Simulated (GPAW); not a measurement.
**STM contrast on TiGe2As4 monolayer**

The cell holds 7 atoms: 4 As, 2 Ge and 1 Ti. Cell: a = 3.790 Å, b = 3.790 Å, c = 26.107 Å, α = 90.0°, β = 90.0°, γ = 120.0°. Vacuum lies along c.

```yaml
method: GPAW, PAW setups; slab in vacuum (and 1 further level or step)
program: GPAW 26.7.0
settings_of_one_run: mode pw, cutoff 400 eV, PBE, k mesh (9, 9), fermi-dirac smearing, smearing width 0.05 eV, nbands 200, dipole on, probe 5.8 Å, height 4 Å, vac 8 Å, STM (-1, 1) V
cost: 3 runs, 25 min in all on 1 thread of Intel Xeon at 2.60GHz (Ice Lake), shared host (the runs of this entry)
notes: The runs had no spin polarisation, so a magnetic state, which thin layers of d-metal atoms can have, wasn’t tested. The layer’s cell and atoms come from the relaxation; spin-orbit coupling and temperature are left out.
work_function_both_faces: 5.06 eV
dipole_along_the_normal: 0.0018 e Å, near the numerical noise
corrugation_at_minus_1_v: 0.248 Å
corrugation_at_1_v: 0.0980 Å
```

The corrugation at constant current is largest at -1 V, where the tip height varies by 0.25 Å over the cell. Negative sample bias images filled states, positive bias empty ones. The images are of Tersoff-Hamann type: an s-wave tip, no tip-sample forces, heights closer than in a microscope.

[Logs are printed without paths, hosts, clocks, repeated set-up lines and the standing remarks that a program may print on its own settings, such as how far it seeks lower states.]

[Hosts, paths, dates, database ids (printed as entryN), source tags and the programs' standing remarks are cut or masked in the printed files.]
